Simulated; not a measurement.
# MoSeS monolayer, Janus under uniaxial strain along the armchair direction, normal to a, with the width clamped, part 2 of 3

Wanted: the shifts of the zone-centre modes of MoSeS monolayer, Janus with strain.

DFT PBEsol, scalar-relativistic, plane waves, PAW; PAW set soft_1.

So far. Step 4 (Tight relaxation): The largest force component left is 0.14 meV/Å, within the tolerances set.

## (5) Modes at rest

The force constants come from the linear response of the density to a displacement.

The modes at rest are the reference of the series.

input.yaml reads:

```yaml
crystal:
  lattice:
    - [3.2031081881, 0.0, 0.0]
    - [-1.601554094, 2.773973062, 0.0]
    - [0.0, 0.0, 30.4]
  atoms:
    - { symbol: Mo, position: [0.3333333333, 0.6666666667, 0.3297455859] }
    - { symbol: S, position: [0.6666666667, 0.3333333333, 0.379893902] }
    - { symbol: Se, position: [0.6666666667, 0.3333333333, 0.2739131437] }
  periodic: [true, true, false]
kpoints:
  mp_grid: { grid: [12, 12, 1] }
hamiltonian:
  xc: pbesol
  pseudopotentials: { kind: paw, paw: { folder: soft_1 }, xc_functional: pbe }
scf:
  occupations: { method: fixed }
output:
  eigenvalues: true
phonons:
  method: dfpt
```

Command:

```sh
$ dft run input.yaml --threads 4 --pin off --max-ram 16384MiB --backend cpu --events-out ev --progress --plain --runs-dir out
```

Numbers of over 12 decimals in the logs are rounded to 6 here.

Output:

```text
[...]
Crystal: 3 atoms, lattice volume = 270.114 Å³
Basis set: ecut = 420 eV, 5333 PW (Γ), exchange–correlation on 48×48×432 points (8 copies of the dense FFT grid, shifted against one another)
Bands: 22, of which v1, the nominal top of the filled ones, is band 18 counted from 1 (17 counted from 0)
Symmetry: 6 space group operations
k-points: 43 of 144 (irreducible under 2 space group operations, time reversal used)
[...]
SCF iter   1: F=—  HF=-11210.337872 eV  |F-HF|=—  |Δ(HF+E_count)|=         —  Δρ=3.56e-2  dr2=5.09e0  ethr=3.10e-3  ⟨swp⟩=7.3  Hψ=5463  notcnv=0  defer=69
[...]
SCF iter  13: F=-11209.085000 eV  HF=-11209.085000 eV  |F-HF|=8.39e-10  |Δ(HF+E_count)|=  8.57e-10  Δρ=1.22e-7  dr2=4.90e-11  ethr=1.00e-12  ⟨swp⟩=19.3  Hψ=10414  notcnv=0
SCF 1 converged in 13 iterations: F = -11209.085000 eV  dr2 = 4.90e-11
[...]
DFPT response loops at Γ: preconditioner auto → none (the input reference at scf.mixing.eps_inf says where Resta's filter doesn't serve); β = 0.50; Broyden in place of MSR1
SCF converged after 13 iterations
Free energy (F): -11209.085000 eV
[...]
Internal energy: -11209.085000 eV  (E = F + TS)
E sigma→0 (E₀):  -11209.085000 eV
Fermi energy:    -5.682107 eV
[...]
--- Band table (eV; the first three rows and the last of 43) ---
  k-point 0: bands = [... 14 lower, -7.6710, -6.8370, -6.8370, -5.7537, -2.7259, -2.7259, -2.3634, -2.3634]
  k-point 1: bands = [... 14 lower, -7.8790, -6.9794, -6.7582, -5.7783, -2.9218, -2.7844, -2.6290, -2.4370]
  k-point 2: bands = [... 14 lower, -7.9093, -7.2193, -6.8087, -5.9646, -3.4825, -3.0086, -2.8858, -2.1378]
  k-point 42: bands = [... 14 lower, -8.9255, -8.5902, -7.3184, -6.1172, -3.6222, -2.9376, -2.6459, -1.1525]
--- Phonons (Γ-DFPT): 6 representative perturbations + reference, on 43 of 144 k-points (Σ response iterations 28) ---
  k mesh reduced under 2 symmetry operations, with k and −k counted as one. Each operation leaves every solved perturbation unchanged. A smaller set is not used because it would not reduce the number of displacements times k-points to solve
  ASR residual: 9.312e-5 → 0.000e0 eV/Å²; symmetrization residual: 9.169e-6 eV/Å²
  ASR residual per site (eV/Å²): 9.31e-5 8.28e-5 7.50e-5
  Γ frequencies (cm⁻¹): 0.00 0.00 0.00 207.01 207.01 291.04 354.79 354.79 442.09
  non-analytic LO–TO correction: not included (Born effective charges unavailable; polar crystals: no LO–TO splitting at Γ)
```

The job ended after 63 s (4 threads of Arm Neoverse V1, shared host; peak memory 1.3 GiB).

Reading the cycles: dr2 is the Hartree energy of the density residual (eV), the measure of convergence; HF is the Harris–Foulkes estimate of the energy, which meets the free energy F at convergence.

Numbers from this step:

```yaml
sum_rule_residual_before_enforcement: 9.31e-5 eV/Å²
point_group: 3m
highest_optical_mode_at_the_zone_centre_no_lo_to_term: 442.1 cm⁻¹
lowest_optical_zone_centre_mode: 207.0 cm⁻¹
```

Without the LO-TO term. Patterns of degenerate modes are one choice out of their space. The modes at Γ (shares of kinetic energy by element, %):

```
mode  frequency (cm⁻¹)  symmetry  Mo %  S %  Se %
   1               0.0  acoustic    46   15    38
   2               0.0  acoustic    46   15    38
   3               0.0  acoustic    46   15    38
   4             207.0         E    15   27    58
   5             207.0         E    15   27    58
   6             291.0        A1    20   20    60
   7             354.8         E    39   57     4
   8             354.8         E    39   57     4
   9             442.1        A1    34   65     2
```

Displacements in mode 5 (207.0 cm⁻¹), the largest set to 1:
```
Mo1 -0.43 -0.07  0.00
S2  -1.00 -0.16  0.00
Se3  0.92  0.15  0.00
```

Displacements in mode 9 (442.1 cm⁻¹), the largest set to 1:
```
Mo1  0.00  0.00 -0.42
S2   0.00  0.00  1.00
Se3  0.00  0.00  0.10
```

Before it was imposed, the acoustic sum rule was missed by 9.3e-5 eV/Å². Small misses are needed for a sound result but don't prove that mesh and cutoff are converged. The lowest optical mode is real, 207 cm⁻¹.

## (6) A member of the series: uniaxial strain of +5 % along the armchair direction, normal to a, with the width clamped

The cell takes a uniaxial strain of +5 % along the armchair direction, normal to a, with the width clamped. The cell is held, and the atoms relax in it.

input.yaml, the sections that differ from step 5:

```yaml
crystal:
  lattice:
    - [3.2031081881, 0.0, 0.0]
    - [-1.601554094, 2.912671715, 0.0]
    - [0.0, 0.0, 30.4]
  atoms:
    - { symbol: Mo, position: [0.3348171849, 0.6696343697, 0.3297334527] }
    - { symbol: S, position: [0.6658412935, 0.3316825869, 0.3791562589] }
    - { symbol: Se, position: [0.6660081884, 0.3320163767, 0.2746629201] }
  periodic: [true, true, false]
output:
  forces: true
  stress: true
  eigenvalues: true
relax:
  adjacent_minimum: "off"
  f_tol: 0.001
  max_steps: 60
# kpoints, hamiltonian, scf: as in step 5
# phonons: removed
```

Output:

```text
[...]
--- Relaxed structure (5 steps of the walk, 5 accepted, 0 SCFs on fresh bases) ---
  F+E_penalty+E_count = -11209.00428852 eV   max|allowed force component| = 3.552e-5 eV/Å
  cell:  # Å, volume = 283.6199 Å³
    - [3.2031081881, -2.749287598000156e-11, 0.0]
    - [-1.601554094025, 2.912672, 0.0]
    - [0.0, 0.0, 30.4]
  atoms:
    - { symbol: Mo, position: [0.335115, 0.670231, 0.329733] }
    - { symbol: S, position: [0.665673, 0.331346, 0.378975] }
    - { symbol: Se, position: [0.665878, 0.331756, 0.274845] }
[key lines of the parts left out:]
SCF converged after 4 iterations
Free energy (F): -11209.004289 eV
Fermi energy:    -5.584928 eV
P = ½ c Tr σ = -3.3996 N/m
```

Elapsed: 37 s, on 4 threads; peak memory 0.71 GiB.

Step by step:

```csv
step,energy less that of the first step (eV),largest force component (eV/Å)
1,0.0000,0.0974
2,-0.0001,0.1079
3,-0.0006,0.0057
4,-0.0006,0.0016
5,-0.0006,0.0000
```

Forces are held to the 2 operations that the run works with; a distortion that breaks them can't arise in this run.

Final coordinates:

```cif
data_structure
_symmetry_space_group_name_H-M 'P 1'
_symmetry_Int_Tables_number 1
_cell_length_a 3.2031
_cell_length_b 3.3239
_cell_length_c 30.4000
_cell_angle_alpha 90.000
_cell_angle_beta 90.000
_cell_angle_gamma 118.805
_cell_volume 283.62
loop_
_atom_site_label
_atom_site_type_symbol
_atom_site_fract_x
_atom_site_fract_y
_atom_site_fract_z
_atom_site_occupancy
Mo1 Mo 0.33512 0.67023 0.32973 1
S2 S 0.66567 0.33135 0.37897 1
Se3 Se 0.66588 0.33176 0.27484 1
```

Numbers from this step:

* gap on the k-mesh: 1.223 eV
* area per atom: 3.11 Å²

The largest force component left is 0.035 meV/Å.

## (7) Modes of this member: uniaxial strain of +5 % along the armchair direction, normal to a, with the width clamped

The zone-centre modes follow for uniaxial strain of +5 % along the armchair direction, normal to a, with the width clamped.

input.yaml, the sections that differ from step 6:

```yaml
crystal:
  lattice:
    - [3.2031081881, 0.0, 0.0]
    - [-1.601554094, 2.912671715, 0.0]
    - [0.0, 0.0, 30.4]
  atoms:
    - { symbol: Mo, position: [0.33511537, 0.6702307399, 0.3297327555] }
    - { symbol: S, position: [0.6656731824, 0.3313463648, 0.37897497] }
    - { symbol: Se, position: [0.6658781144, 0.3317562287, 0.2748449062] }
  periodic: [true, true, false]
output:
  eigenvalues: true
phonons:
  method: dfpt
# kpoints, hamiltonian, scf: as in step 6
# relax: removed
```

Output:

```text
zone centre: on kpoints.mp_grid the ground state, and the responses unless they are solved on pairs of k-points, stand on 43 of the mesh's 144 k-points, reduced under 2 symmetry operations, with k and −k counted as one. Each operation leaves every solved displacement unchanged or reverses it
[...]
Crystal: 3 atoms, lattice volume = 283.620 Å³
Basis set: ecut = 420 eV, 5637 PW (Γ), exchange–correlation on 48×48×432 points (8 copies of the dense FFT grid, shifted against one another)
Bands: 22, of which v1, the nominal top of the filled ones, is band 18 counted from 1 (17 counted from 0)
Symmetry: 2 space group operations
k-points: 43 of 144 (time reversal used)
[...]
SCF iter   1: F=—  HF=-11210.342974 eV  |F-HF|=—  |Δ(HF+E_count)|=         —  Δρ=3.62e-2  dr2=5.75e0  ethr=3.10e-3  ⟨swp⟩=7.7  Hψ=5645  notcnv=0  defer=76
[...]
SCF iter  16: F=-11209.004289 eV  HF=-11209.004289 eV  |F-HF|=6.55e-11  |Δ(HF+E_count)|=  1.64e-11  Δρ=9.12e-8  dr2=5.72e-11  ethr=1.00e-12  ⟨swp⟩=17.5  Hψ=9621  notcnv=0
SCF 1 converged in 16 iterations: F = -11209.004289 eV  dr2 = 5.72e-11
[...]
SCF converged after 16 iterations
Free energy (F): -11209.004289 eV
[...]
Internal energy: -11209.004289 eV  (E = F + TS)
E sigma→0 (E₀):  -11209.004289 eV
Fermi energy:    -5.584917 eV
[...]
--- Band table (eV; the first three rows and the last of 43) ---
  k-point 0: bands = [... 14 lower, -7.4951, -7.2212, -6.9168, -5.5849, -3.1146, -2.8425, -2.8424, -2.3948]
  k-point 1: bands = [... 14 lower, -7.9030, -7.0273, -6.9546, -5.6595, -3.2709, -3.1488, -2.7140, -2.4997]
  k-point 2: bands = [... 14 lower, -7.9146, -7.2214, -6.8802, -5.9502, -3.6939, -3.2342, -2.8559, -2.3133]
  k-point 42: bands = [... 14 lower, -8.9096, -8.4744, -7.1937, -6.3501, -3.7399, -3.0453, -2.8119, -1.3963]
[...]
ASR residual: 1.912e-4 → 0.000e0 eV/Å²; symmetrization residual: 1.309e-5 eV/Å²
  ASR residual per site (eV/Å²): 1.91e-4 1.21e-4 1.06e-4
  Γ frequencies (cm⁻¹): 0.00 0.00 0.00 199.81 205.34 288.65 337.25 348.66 431.24
[...]
```

Elapsed: 99 s, on 4 threads; peak memory 1.3 GiB; 6.4 min of CPU time.

Numbers from this step:

```yaml
sum_rule_residual_before_enforcement: 1.91e-4 eV/Å²
point_group: m
highest_optical_mode_at_the_zone_centre_no_lo_to_term: 431.2 cm⁻¹
lowest_optical_zone_centre_mode: 199.8 cm⁻¹
```

Without the LO-TO term. Patterns of degenerate modes are one choice out of their space. The modes at Γ (shares of kinetic energy by element, %):

| mode | frequency (cm⁻¹) | symmetry | Mo % | S % | Se % |
| --- | --- | --- | --- | --- | --- |
| 1 | 0.0 | acoustic | 46 | 15 | 38 |
| 2 | 0.0 | acoustic | 46 | 15 | 38 |
| 3 | 0.0 | acoustic | 46 | 15 | 38 |
| 4 | 199.8 | A' | 15 | 27 | 58 |
| 5 | 205.3 | A'' | 15 | 28 | 58 |
| 6 | 288.6 | A' | 20 | 20 | 60 |
| 7 | 337.2 | A' | 39 | 56 | 5 |
| 8 | 348.7 | A'' | 39 | 57 | 4 |
| 9 | 431.2 | A' | 33 | 66 | 1 |

The lowest optical mode is real, 200 cm⁻¹, and the highest lies at 431.2 cm⁻¹.

For the highest optical mode at the zone centre (no LO-TO term), step 5 gave 442 cm⁻¹; this run, with strain 5 %, gives 431 cm⁻¹ (-2 %).

## (8) A member of the series: uniaxial strain of -3 % along the armchair direction, normal to a, with the width clamped

The cell takes a uniaxial strain of -3 % along the armchair direction, normal to a, with the width clamped. The cell is held, and the atoms relax in it.

input.yaml, the sections that differ from step 7:

```yaml
crystal:
  lattice:
    - [3.2031081881, 0.0, 0.0]
    - [-1.601554094, 2.6907538702, 0.0]
    - [0.0, 0.0, 30.4]
  atoms:
    - { symbol: Mo, position: [0.3324173494, 0.6648346988, 0.3297566052] }
    - { symbol: S, position: [0.6671781412, 0.3343562824, 0.380268906] }
    - { symbol: Se, position: [0.6670711761, 0.3341423521, 0.2735271203] }
  periodic: [true, true, false]
output:
  forces: true
  stress: true
  eigenvalues: true
relax:
  adjacent_minimum: "off"
  f_tol: 0.001
  max_steps: 60
# kpoints, hamiltonian, scf: as in step 7
# phonons: removed
```

Output:

```text
[...]
Crystal: 3 atoms, lattice volume = 262.011 Å³
Basis set: ecut = 420 eV, 5113 PW (Γ), exchange–correlation on 48×48×432 points (8 copies of the dense FFT grid, shifted against one another)
Bands: 22, of which v1, the nominal top of the filled ones, is band 18 counted from 1 (17 counted from 0)
Symmetry: 2 space group operations
[...]
--- Relaxed structure (5 steps of the walk, 5 accepted, 0 SCFs on fresh bases) ---
  F+E_penalty+E_count = -11209.05032673 eV   max|allowed force component| = 9.590e-5 eV/Å
  cell:  # Å, volume = 262.0108 Å³
    - [3.2031081881, -2.976032966738847e-11, 0.0]
    - [-1.601554094025, 2.690754, 0.0]
    - [0.0, 0.0, 30.4]
  atoms:
    - { symbol: Mo, position: [0.331916, 0.663833, 0.329763] }
    - { symbol: S, position: [0.667461, 0.334921, 0.380457] }
    - { symbol: Se, position: [0.667290, 0.334579, 0.273332] }
[key lines of the parts left out:]
SCF converged after 6 iterations
Free energy (F): -11209.050327 eV
Fermi energy:    -5.611081 eV
P = ½ c Tr σ = 2.6274 N/m
```

Run time: 38 s. Hardware: 4 threads; peak memory 0.68 GiB.

The steps of the relaxation:

| step | energy less that of the first step (eV) | largest force component (eV/Å) |
| --- | --- | --- |
| 1 | 0.0000 | 0.1087 |
| 2 | -0.0005 | 0.0844 |
| 3 | -0.0008 | 0.0039 |
| 4 | -0.0008 | 0.0039 |
| 5 | -0.0008 | 0.0001 |

The run keeps the 2 symmetry operations that it works with, so distortions that break them were not tested.

Final coordinates:

```xyz
3
Lattice="3.2031 0.0000 0.0000 -1.6016 2.6908 0.0000 0.0000 0.0000 30.4000" Properties=species:S:1:pos:R:3
Mo    0.0000    1.7862   10.0248
S     1.6016    0.9012   11.5659
Se    1.6016    0.9003    8.3093
```

This step gave:

```
gap on the k-mesh : 1.656 eV
area per atom     : 2.873 Å²
```

The largest force component left is 0.095 meV/Å.

(Part 2 of 3 ends here.)

[Logs are printed without paths, hosts, clocks, repeated set-up lines and the standing remarks that a program may print on its own settings, such as how far it seeks lower states.]

[Hosts, paths, dates, database ids (printed as entryN), source tags and the programs' standing remarks are cut or masked in the printed files.]
